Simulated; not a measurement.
# I(V) of Pt(110) + 4 layers Ag(110) / 4.0 Å vacuum / Pt(110)

Wanted: I(V), the biased transmission and the potential profile of Pt(110) + 4 layers Ag(110) / 4.0 Å vacuum / Pt(110).

Main program and level: unnamed code; plane-wave DFT, PBE, PAW files; density and current solved under bias between two reservoirs (Landauer), atoms on ideal sites.

### Step 1. Starting point

The cell holds 38 atoms: 34 Pt and 4 Ag. Its edges and angles: a = 2.773 Å, b = 3.922 Å, c = 68.553 Å, α = 90.0°, β = 90.0°, γ = 90.0°. It derives from Pt and Ag. Regions: left lead, 21 atoms (17 Pt and 4 Ag); right lead, 17 atoms (17 Pt). Vacuum lies along c.

### Step 2. The bias sweep

The density is solved on a 7×5 mesh with one point along the slab's normal, since vacuum closes the cell; the transmission takes a finer 16×12 mesh, because tunnelling weighs small parts of the zone. The current is taken at 300 K, and the energy step of 0.036 eV resolves that Fermi function; the density is filled with the wider smearing of 0.1 eV, which the coarser mesh needs. The outer part of each lead acts as a reservoir. Both signs of the bias are run because the two electrodes differ.

The input, input.yaml:

```yaml
crystal:
  lattice:
    - [2.7731313745, 0.0, 0.0]
    - [0.0, 3.9218, 0.0]
    - [0.0, 0.0, 68.552609737]
  atoms:
    - { symbol: Pt, position: [0.0, 0.0, 0.1021113569] }
    - { symbol: Pt, position: [0.5, 0.5, 0.1223376574] }
    - { symbol: Pt, position: [0.0, 0.0, 0.142563958] }
    - { symbol: Pt, position: [0.5, 0.5, 0.1627902585] }
    - { symbol: Pt, position: [0.0, 0.0, 0.1830165591] }
    - { symbol: Pt, position: [0.5, 0.5, 0.2032428596] }
    - { symbol: Pt, position: [0.0, 0.0, 0.2234691601] }
    - { symbol: Pt, position: [0.5, 0.5, 0.2436954607] }
    - { symbol: Pt, position: [0.0, 0.0, 0.2639217612] }
    - { symbol: Pt, position: [0.5, 0.5, 0.2841480618] }
    - { symbol: Pt, position: [0.0, 0.0, 0.3043743623] }
    - { symbol: Pt, position: [0.5, 0.5, 0.3246006628] }
    - { symbol: Pt, position: [0.0, 0.0, 0.3448269634] }
    - { symbol: Pt, position: [0.5, 0.5, 0.3650532639] }
    - { symbol: Pt, position: [0.0, 0.0, 0.3852795644] }
    - { symbol: Pt, position: [0.5, 0.5, 0.405505865] }
    - { symbol: Pt, position: [0.0, 0.0, 0.4257321655] }
    - { symbol: Ag, position: [0.5, 0.5, 0.4472843403] }
    - { symbol: Ag, position: [0.0, 0.0, 0.4701623895] }
    - { symbol: Ag, position: [0.5, 0.5, 0.4930404386] }
    - { symbol: Ag, position: [0.0, 0.0, 0.5159184877] }
    - { symbol: Pt, position: [0.0, 0.0, 0.5742678345] }
    - { symbol: Pt, position: [0.5, 0.5, 0.594494135] }
    - { symbol: Pt, position: [0.0, 0.0, 0.6147204356] }
    - { symbol: Pt, position: [0.5, 0.5, 0.6349467361] }
    - { symbol: Pt, position: [0.0, 0.0, 0.6551730366] }
    - { symbol: Pt, position: [0.5, 0.5, 0.6753993372] }
    - { symbol: Pt, position: [0.0, 0.0, 0.6956256377] }
    - { symbol: Pt, position: [0.5, 0.5, 0.7158519382] }
    - { symbol: Pt, position: [0.0, 0.0, 0.7360782388] }
    - { symbol: Pt, position: [0.5, 0.5, 0.7563045393] }
    - { symbol: Pt, position: [0.0, 0.0, 0.7765308399] }
    - { symbol: Pt, position: [0.5, 0.5, 0.7967571404] }
    - { symbol: Pt, position: [0.0, 0.0, 0.8169834409] }
    - { symbol: Pt, position: [0.5, 0.5, 0.8372097415] }
    - { symbol: Pt, position: [0.0, 0.0, 0.857436042] }
    - { symbol: Pt, position: [0.5, 0.5, 0.8776623426] }
    - { symbol: Pt, position: [0.0, 0.0, 0.8978886431] }
kpoints:
  mp_grid: { grid: [7, 5, 1] }
hamiltonian:
  xc: pbe
scf:
  occupations: { method: fermi_dirac, width: 0.1 }
  max_iter: 80
output:
  current_voltage:
    leads: [[7, 9], [28, 30]]
    bias: [0.5, -0.5, 1.0, -1.0]
    kmesh: [16, 12]
    de: 0.036
    electrode_ends: [20, 21]
  write_potential: true
  write_density: true
  volumetric_format: npy
  elf: true
```

On the command line:

```bash
$ dft run input.yaml --threads 4 --pin off --max-ram 15360MiB --backend cpu --events-out ev --progress --plain --runs-dir out
```

Numbers of over 12 decimals in the logs are rounded to 6 here.

Output:

```text
Engine: dft, aarch64-unknown-linux-gnu
Pseudopotentials: kind: paw
Pseudopotential: Pt, paw, valence charge 18, recommended cutoff 420 eV (normal), Pt.paw
Pseudopotential: Ag, paw, valence charge 19, recommended cutoff 420 eV (normal), Ag.paw
Functional definition: PBE
  parameter kappa = 0.804
  parameter beta = 0.066725
  exchange = pbe_x(kappa = kappa, mu = beta*pi^2/3)
  correlation = pbe_c(beta = beta)
Crystal: 38 atoms, lattice volume = 745.555 Å³
Basis set: ecut = 420 eV, 14581 PW (Γ)
Bands: 413, of which v1, the nominal top of the filled ones, is band 344 counted from 1 (343 counted from 0)
Symmetry: 4 space group operations
Space group: Pmm2 (ITA 25), of the structure as read, at distance tolerance 9.1e-5 Å
k-points: 12 of 35
Non-local potential: Pt, projectors of the file, l = 0: 3, l = 1: 2, l = 2: 2, l = 3: 1
Non-local potential: Ag, projectors of the file, l = 0: 3, l = 1: 2, l = 2: 2, l = 3: 1
PAW form: soft (Blöchl's): semilocal exchange-correlation on the pseudo side does not see the compensation charge
PAW one-centre angular grid: Pt, 590 points (default); XC on 64 Gauss nodes
PAW one-centre angular grid: Ag, 590 points (default); XC on 64 Gauss nodes
Initial density: superposition of atomic densities (neutral atoms: chi_scale 0, normalization atom), corrected by the library's trained network
Initial wavefunctions: pseudopotential atomic-orbital guess
Functional: x = pbe(κ = 0.804, μ = 0.219515), c = pbe(β = 0.066725)
SCF iter   1: F=—  HF=-456141.401580 eV  |F-HF|=—  |Δ(HF+E_count)|=         —  Δρ=2.60e-2  dr2=9.57e2  ethr=1.77e-3  ⟨swp⟩=6.8  Hψ=18569  notcnv=0  defer=333
preconditioner: auto → LDOS  [metal: Δε(μ)=0.004 eV  Ē_g=8.377 eV  σ=0.100 eV  W_gap=0.01  n_scr=214 (ndim 8)  ℏωp=26.6 eV  f_vac=0.197  D(μ)=56.75/eV (n_scr^D=650)  β→1.0]
SCF iter   2: F=—  HF=-456140.600161 eV  |F-HF|=—  |Δ(HF+E_count)|=   8.01e-1  Δρ=8.23e-3  dr2=2.65e1  ethr=1.77e-3  ⟨swp⟩=1.6  Hψ=5726  notcnv=0  defer=409
SCF iter   3: F=—  HF=-456140.555771 eV  |F-HF|=—  |Δ(HF+E_count)|=   4.44e-2  Δρ=1.46e-3  dr2=1.54e-1  ethr=1.77e-3  ⟨swp⟩=1.2  Hψ=4502  notcnv=0  defer=409
SCF iter   4: F=—  HF=-456140.555756 eV  |F-HF|=—  |Δ(HF+E_count)|=   1.42e-5  Δρ=6.57e-4  dr2=2.08e-2  ethr=2.24e-5  ⟨swp⟩=1.4  Hψ=4706  notcnv=0  defer=443
SCF iter   5: F=—  HF=-456140.555683 eV  |F-HF|=—  |Δ(HF+E_count)|=   7.30e-5  Δρ=2.68e-4  dr2=1.92e-3  ethr=3.03e-6  ⟨swp⟩=2.0  Hψ=5348  notcnv=0  defer=443
SCF iter   6: F=—  HF=-456140.555678 eV  |F-HF|=—  |Δ(HF+E_count)|=   4.96e-6  Δρ=1.01e-4  dr2=3.58e-4  ethr=2.79e-7  ⟨swp⟩=2.0  Hψ=6656  notcnv=0  defer=443
SCF iter   7: F=—  HF=-456140.555660 eV  |F-HF|=—  |Δ(HF+E_count)|=   1.81e-5  Δρ=4.37e-5  dr2=5.44e-5  ethr=5.21e-8  ⟨swp⟩=1.7  Hψ=5247  notcnv=0  defer=443
SCF iter   8: F=—  HF=-456140.553549 eV  |F-HF|=—  |Δ(HF+E_count)|=   2.11e-3  Δρ=1.68e-5  dr2=7.33e-6  ethr=7.91e-9  ⟨swp⟩=2.0  Hψ=7057  notcnv=0  defer=433
SCF iter   9: F=—  HF=-456140.553549 eV  |F-HF|=—  |Δ(HF+E_count)|=   8.76e-8  Δρ=6.84e-6  dr2=1.81e-6  ethr=1.07e-9  ⟨swp⟩=1.9  Hψ=5683  notcnv=0  defer=433
SCF iter  10: F=—  HF=-456140.553549 eV  |F-HF|=—  |Δ(HF+E_count)|=   3.32e-9  Δρ=2.58e-6  dr2=3.20e-7  ethr=2.63e-10  ⟨swp⟩=1.8  Hψ=5128  notcnv=0  defer=433
SCF iter  11: F=-456140.553549 eV  HF=-456140.553549 eV  |F-HF|=2.17e-8  |Δ(HF+E_count)|=   4.95e-9  Δρ=9.00e-7  dr2=2.23e-8  ethr=1.45e-11  ⟨swp⟩=12.8  Hψ=20130  notcnv=0
SCF 1 converged in 11 iterations: F = -456140.553549 eV  dr2 = 2.23e-8
  greatest PAW one-centre occupation: 1.000 electrons in one spin orbital (limit 2), on the Ag atom at site 17 (counted from 0), in its partial waves of l = 0
bias +0 V, iteration  1: dr2 3.83e-1 eV, mean Fermi level 16.4972 eV
bias +0 V, iteration  2: dr2 8.67e-3 eV, mean Fermi level 16.4939 eV
bias +0 V, iteration  3: dr2 5.77e-3 eV, mean Fermi level 16.4979 eV
bias +0 V, iteration  4: dr2 4.83e-4 eV, mean Fermi level 16.4974 eV
bias +0 V, iteration  5: dr2 1.33e-4 eV, mean Fermi level 16.4980 eV
bias +0 V, iteration  6: dr2 1.61e-5 eV, mean Fermi level 16.4978 eV
bias +0 V, iteration  7: dr2 4.11e-6 eV, mean Fermi level 16.4979 eV
bias +0 V, iteration  8: dr2 4.87e-7 eV, mean Fermi level 16.4978 eV
bias +0 V, iteration  9: dr2 9.07e-8 eV, mean Fermi level 16.4978 eV
bias +0.5 V, iteration  1: dr2 3.17e3 eV, mean Fermi level 16.5344 eV
bias +0.5 V, iteration  2: dr2 7.65e2 eV, mean Fermi level 16.4937 eV
bias +0.5 V, iteration  3: dr2 9.77e0 eV, mean Fermi level 16.4832 eV
bias +0.5 V, iteration  4: dr2 4.67e-1 eV, mean Fermi level 16.4830 eV
bias +0.5 V, iteration  5: dr2 7.75e-3 eV, mean Fermi level 16.4832 eV
bias +0.5 V, iteration  6: dr2 2.05e-3 eV, mean Fermi level 16.4830 eV
bias +0.5 V, iteration  7: dr2 6.89e-5 eV, mean Fermi level 16.4833 eV
bias +0.5 V, iteration  8: dr2 7.25e-5 eV, mean Fermi level 16.4832 eV
bias +0.5 V, iteration  9: dr2 5.04e-6 eV, mean Fermi level 16.4832 eV
bias +0.5 V, iteration 10: dr2 5.42e-7 eV, mean Fermi level 16.4832 eV
bias +0.5 V, iteration 11: dr2 1.79e-7 eV, mean Fermi level 16.4832 eV
bias +0.5 V, iteration 12: dr2 9.80e-8 eV, mean Fermi level 16.4832 eV
bias -0.5 V, iteration  1: dr2 5.92e-1 eV, mean Fermi level 16.5139 eV
bias -0.5 V, iteration  2: dr2 2.58e-2 eV, mean Fermi level 16.5132 eV
bias -0.5 V, iteration  3: dr2 3.23e-3 eV, mean Fermi level 16.5122 eV
[...]
bias -1 V, iteration  6: dr2 9.58e-4 eV, mean Fermi level 16.5273 eV
bias -1 V, iteration  7: dr2 2.22e-4 eV, mean Fermi level 16.5274 eV
bias -1 V, iteration  8: dr2 4.29e-5 eV, mean Fermi level 16.5274 eV
bias -1 V, iteration  9: dr2 9.18e-6 eV, mean Fermi level 16.5274 eV
bias -1 V, iteration 10: dr2 3.12e-6 eV, mean Fermi level 16.5274 eV
bias -1 V, iteration 11: dr2 4.58e-7 eV, mean Fermi level 16.5274 eV
bias -1 V, iteration 12: dr2 1.40e-7 eV, mean Fermi level 16.5274 eV
bias -1 V, iteration 13: dr2 9.25e-8 eV, mean Fermi level 16.5274 eV
transmission: 316 of 3150 steps passed
transmission: 632 of 3150 steps passed
[...]
transmission: 3150 of 3150 steps passed
WARN: The output density's exchange-correlation potential varies sharply where the density is thin. Do not read a vacuum level from v_tot or v_xc, or from such a field of the output density. On a cell that repeats whose density bears no net charge and no dipole along the vacuum's axis use v_es (v_loc + v_h of the components); under efield.dipole_correction with no amplitude use v_es + v_field, which holds any externa [...]
SCF converged after 11 iterations
Free energy (F): -456140.553549 eV
Harris-Foulkes:  -456140.553549 eV  (|F-HF|=2.17e-8)
Internal energy: -456138.606032 eV  (E = F + TS)
E sigma→0 (E₀):  -456139.579791 eV
Entropy (-TS):   -1.947517 eV (-51.250 meV/atom)
Fermi energy:    16.492378 eV
--- Per-component energies (eV) ---
  E_band       = -9512.411535
  E_kinetic    = 23804.617508
  E_local      = -1316761.897805  (includes V_loc(G=0)·N_el)
  E_nonlocal   = 7119.857653
  E_hartree    = 649511.077379
  E_xc         = -9642.396591
  E_vxc        = -11239.128335  (∫ρ·V_xc dr)
  E_paw        = -337046.942857  (= ΣΔE_a)
  E_vpaw       = -11458.081444  (= ΣTr[D̂ρ^β])
  E_aug_tail   = 0.008106  (compensation charges beyond the density's cutoff)
  E_ewald      = 526877.070574
  E_smearing   = -1.947517  (= −TS)
  E_closure    = -0.000000  (closes the sum)
  Σ components = -456140.553549   (vs F -456140.553549, Δ=0.00e0)
--- Band table (eV; the first three rows and the last of 12) ---
  k-point 0: bands = [... 340 lower, 16.0950, 16.2842, 16.2925, 16.3109, 16.3386, 16.3443, 16.4406, 16.4547, ... 65 higher]
  k-point 1: bands = [... 340 lower, 16.1026, 16.1970, 16.2277, 16.2363, 16.2641, 16.2847, 16.4494, 16.4755, ... 65 higher]
  k-point 2: bands = [... 340 lower, 16.0031, 16.0427, 16.0469, 16.1573, 16.1734, 16.1845, 16.1922, 16.2036, ... 65 higher]
  k-point 11: bands = [... 340 lower, 16.7025, 16.7108, 16.7158, 16.7314, 16.7410, 16.9819, 17.1539, 17.7374, ... 65 higher]
--- Current–voltage curve ---
  leads      : [7, 9] from 7.00 to 29.19 and [28, 30] from 39.37 to 61.55 Å, reservoirs outside 21.12 and 47.43
  electrodes : end at 35.37 and 39.37 Å
  density    : 431 bands, filled at a thermal energy of 1.000e-1 eV; current at 300 K
  bias (V)   current (A)   every other point   every other energy   edges, levels   drop (V)   electrons moved   misfit (meV)   iterations
        +0      0.0000e0            0.0000e0             0.0000e0        0.0000e0     +0.000            0.00e0           62.5   9
      +0.5     1.1266e-5           1.1086e-5            1.1263e-5       1.9940e-7     +0.475           1.07e-2           64.2   12
      -0.5    -1.4844e-5          -1.4110e-5           -1.4877e-5       2.6080e-7     -0.466          -9.76e-3           62.4   9
        +1     2.1782e-5           2.1263e-5            2.1780e-5       1.7783e-7     +0.953           2.24e-2           64.3   11
        -1    -2.8535e-5          -2.7869e-5           -2.8531e-5       1.0073e-7     -0.932          -1.91e-2           62.9   13
  At 0 V the conductance is 2.7396e-5 S, 2.5190e14 S/m².
```

Run time: 85 min. Hardware: 4 threads of Arm Neoverse V1, shared host; peak memory 8.1 GiB; 5.3 h of CPU time.

Reading the cycles: dr2 is the Hartree energy of the density residual (eV), the measure of convergence; HF is the Harris–Foulkes estimate of the energy, which meets the free energy F at convergence.

Numbers from this step:

```
free energy                               : -456140.5535 eV
energy at zero smearing                   : -456139.5798 eV
Fermi energy                              : 16.49 eV
conductance at 0 V                        : 2.52e14 S/m²
conductance at 0 V per cell               : 0.3536 G₀
current at 0.5 V                          : 1.13e-5 A
voltage drop at 0.5 V                     : 0.4747 V
current at -0.5 V                         : -1.48e-5 A
voltage drop at -0.5 V                    : -0.4656 V
current at 1 V                            : 2.18e-5 A
voltage drop at 1 V                       : 0.9527 V
current at -1 V                           : -2.85e-5 A
voltage drop at -1 V                      : -0.9323 V
cell area                                 : 10.88 Å²
I/V at the lowest positive bias, per cell : 0.2908 G₀
```

Cell area 10.876 Å². Table of current through one cell, I by bias:

| bias (V) | current through one cell, I (μA) |
| --- | --- |
| -1.000 | -28.5 |
| -0.500 | -14.8 |
| 0.000 | 0 |
| 0.500 | 11.3 |
| 1.000 | 21.8 |

Curves for up to five of the biases; the window between the two Fermi levels is ±V/2. The transmission per spin, zone mean by energy, zero at the mean Fermi level; read off at these points:

| energy (eV) | 0 V | 0.5 V | -0.5 V | 1 V | -1 V |
| --- | --- | --- | --- | --- | --- |
| -0.792 | - | - | - | 0.249 | 0.277 |
| -0.684 | - | - | - | 0.269 | 0.304 |
| -0.576 | - | - | - | 0.263 | 0.297 |
| -0.468 | - | 0.302 | 0.338 | 0.256 | 0.333 |
| -0.324 | - | 0.325 | 0.364 | 0.216 | 0.350 |
| -0.216 | 0.395 | 0.314 | 0.393 | 0.239 | 0.373 |
| -0.108 | 0.377 | 0.284 | 0.394 | 0.260 | 0.373 |
| 0.000 | 0.360 | 0.286 | 0.395 | 0.284 | 0.396 |
| 0.108 | 0.297 | 0.283 | 0.383 | 0.304 | 0.400 |
| 0.216 | 0.284 | 0.299 | 0.357 | 0.324 | 0.399 |
| 0.324 | - | 0.316 | 0.293 | 0.326 | 0.374 |
| 0.468 | - | 0.311 | 0.276 | 0.334 | 0.335 |
| 0.576 | - | - | - | 0.343 | 0.285 |
| 0.684 | - | - | - | 0.339 | 0.267 |
| 0.792 | - | - | - | 0.347 | 0.286 |

Open channels of the leads at 0 V, zone mean against energy, zero at the Fermi level:

| energy (eV) | channels left | channels right |
| --- | --- | --- |
| -0.288 | 3.29 | 3.29 |
| -0.252 | 3.27 | 3.27 |
| -0.216 | 3.38 | 3.38 |
| -0.180 | 3.36 | 3.36 |
| -0.144 | 3.41 | 3.39 |
| -0.108 | 3.16 | 3.14 |
| -0.072 | 3.12 | 3.12 |
| -0.036 | 3.05 | 3.02 |
| 0.000 | 3.04 | 3.04 |
| 0.036 | 2.79 | 2.80 |
| 0.072 | 2.57 | 2.57 |
| 0.108 | 2.34 | 2.34 |
| 0.144 | 2.18 | 2.16 |
| 0.180 | 2.01 | 1.98 |
| 0.216 | 1.96 | 1.96 |
| 0.252 | 1.94 | 1.94 |
| 0.288 | 1.84 | 1.84 |

The Hartree potential energy less that at 0 V, planar mean by z:

```
z (Å)  0.5 V (eV)  -0.5 V (eV)  1 V (eV)  -1 V (eV)
  2.5      0.0989      -0.0938     0.197     -0.190
  5.0       0.205       -0.202     0.411     -0.405
  7.5       0.235       -0.235     0.470     -0.469
 10.0       0.235       -0.235     0.471     -0.469
 12.5       0.233       -0.232     0.467     -0.464
 15.0       0.230       -0.228     0.461     -0.456
 17.5       0.225       -0.224     0.451     -0.446
 20.0       0.221       -0.222     0.444     -0.442
 22.5       0.222       -0.221     0.445     -0.443
 25.0       0.222       -0.222     0.443     -0.443
 27.5       0.222       -0.219     0.440     -0.437
 30.0       0.200       -0.196     0.398     -0.389
 32.5       0.167       -0.156     0.342     -0.294
 35.0       0.157       -0.146     0.325     -0.280
 37.5      -0.100       0.0843    -0.201      0.156
 40.0      -0.245        0.233    -0.496      0.447
 42.5      -0.253        0.249    -0.510      0.493
 45.0      -0.252        0.243    -0.510      0.490
 47.5      -0.253        0.246    -0.509      0.492
 50.0      -0.255        0.249    -0.511      0.498
 52.5      -0.257        0.255    -0.513      0.510
 55.0      -0.261        0.260    -0.521      0.520
 57.5      -0.263        0.263    -0.526      0.527
 60.0      -0.264        0.264    -0.527      0.529
 62.5      -0.261        0.261    -0.522      0.522
 65.0      -0.170        0.174    -0.342      0.346
 67.5     -0.0590       0.0634    -0.120      0.125
```

ELF in the ca plane at fractional y = 0.000, with atoms of Pt and Ag within 0.2 Å of it. It is the smooth field of the valence electrons, not physical close to the nuclei.

Values, 5 rows by 16 columns, each cell a mean:
```
0.59 0.23 0.43 0.57 0.18 0.37 0.61 0.19 0.13 0.45 0.63 0.29 0.52 0.58 0.27 0.60
0.34 0.19 0.22 0.27 0.16 0.20 0.29 0.13 0.11 0.32 0.34 0.19 0.30 0.33 0.19 0.34
0.27 0.17 0.16 0.18 0.15 0.17 0.18 0.12 0.10 0.27 0.27 0.15 0.23 0.25 0.15 0.25
0.44 0.20 0.29 0.38 0.16 0.26 0.41 0.15 0.12 0.37 0.46 0.22 0.39 0.43 0.22 0.44
0.62 0.23 0.48 0.65 0.18 0.41 0.69 0.21 0.13 0.47 0.65 0.31 0.55 0.61 0.29 0.63
```
Columns run along c (16.0 Å, from fractional 0.43 to 0.66 of the cell), rows up along a (2.8 Å). Atoms in or near the plane, at fractional coordinates: Ag at (0.47, 0.00), Ag at (0.52, 0.00), Pt at (0.57, 0.00), Pt at (0.61, 0.00), Pt at (0.66, 0.00).

Electrostatic potential energy in the ca plane at fractional y = 0.000, with atoms of Pt and Ag within 0.2 Å of it. With pseudopotentials it is smooth inside the atoms' cores, unlike the true potential.

Ten even steps from '0' (-60 eV) to '9' (21 eV), each cell a mean:
```
89840015897200279851004899854457999754468999
99973247998533589974237999875578999865679999
99987789999877899998779999988889999988899999
99999999999999999999999999999999999999999999
99998889999988999999889999998899999998999999
99985468999755799986458999976679999876789999
89851026997311379962015899864468999754568999
79830004896100169840003899754457999644468999
```
Columns run along c (16.0 Å, from fractional 0.32 to 0.55 of the cell; values clipped at the 3rd and 97th percentile), rows up along a (2.8 Å). Atoms in or near the plane, at fractional coordinates: Pt at (0.34, 0.00), Pt at (0.39, 0.00), Pt at (0.43, 0.00), Ag at (0.47, 0.00), Ag at (0.52, 0.00).

Valence density in the ca plane at fractional y = 0.000, with atoms of Pt and Ag within 0.2 Å of it. It is the smooth field of the valence electrons, not physical close to the nuclei.

Ten even steps from '0' (0 e/Å³) to '9' (19 e/Å³), each cell a mean:
```
53100014761000016740000000145310002442000135
21000001220000002210000000022100001221000012
00000000000000000000000000000000000000000000
00000000000000000000000000000000000000000000
00000000000000000000000000000000000000000000
10000000110000001100000000011000000110000001
42000003541000014530000000134200002331000024
64100015972000027951000000256410003553000146
```
Columns run along c (16.0 Å, from fractional 0.43 to 0.66 of the cell), rows up along a (2.8 Å). Atoms in or near the plane, at fractional coordinates: Ag at (0.47, 0.00), Ag at (0.52, 0.00), Pt at (0.57, 0.00), Pt at (0.61, 0.00), Pt at (0.66, 0.00).

The biased cycles converged, and the potential of a lead differs from one period to the next by at most 64 meV, more than the few hundredths of an eV wanted.

By hand: at 1 V the transmission averages 0.280 per spin between −V/2 and V/2, so I ≈ G0 T V = 7.748×10⁻⁵ S × 0.280 × 1 V = 2.2e-5 A, against 2.2e-5 A from the program's sum.

### Step 3. Slope of the curve

This step: plane-wave DFT, PBE, PAW files; density and current solved under bias between two reservoirs (Landauer), differences of the sweep.

dI/dV by differences against bias:

| bias (V) | dI/dV by differences (G0 a cell) |
| --- | --- |
| -0.750 | 0.353 |
| -0.250 | 0.383 |
| 0.250 | 0.291 |
| 0.750 | 0.271 |

Rectification, by row:

```csv
|V| (V),I(+V) / |I(-V)|
0.5,0.759
1,0.7634
```

### Step 4. Results

| Item | Value |
| --- | --- |
| conductance at 0 V | 2.5e14 S/m² |
| current density at -1 V | -2.62e14 A/m² |
| current density at -0.5 V | -1.36e14 A/m² |
| current density at 0.5 V | 1.04e14 A/m² |
| current density at 1 V | 2.00e14 A/m² |
| voltage drop at 1 V | 0.953 V |

In words: The junction passes 2.0e14 A/m² at 1 V and has a conductance of 2.5e14 S/m² at 0 V. With 0.35 G0 per surface cell the junction lies between tunnelling and contact. 95.3 % of the bias falls between the cuts in the two leads at 1 V, the rest at the reservoirs. From 0.5 to 1 V in size, I/V changes by a factor of 0.97 on the positive branch (near linear) and 0.96 on the negative one (near linear). At ±1 V the current is 1.3 times larger when the upper lead has the higher Fermi level, and the half mesh gives the same sense (1.3). The leads' potential fails to repeat by up to 64 meV, more than the few hundredths of an eV wanted. On every other k-point the current differs by up to 4.9 % (at -0.5 V), a sign, though no proof, that the mesh serves. Spin-orbit coupling is left out, which matters for Pt. Ag(110) is compressed by 4.0 % in plane to fit Pt(110), at its own atomic volume.

[Logs are printed without paths, hosts, clocks, repeated set-up lines and the standing remarks that a program may print on its own settings, such as how far it seeks lower states.]

[Hosts, paths, dates, database ids (printed as entryN), source tags and the programs' standing remarks are cut or masked in the printed files.]
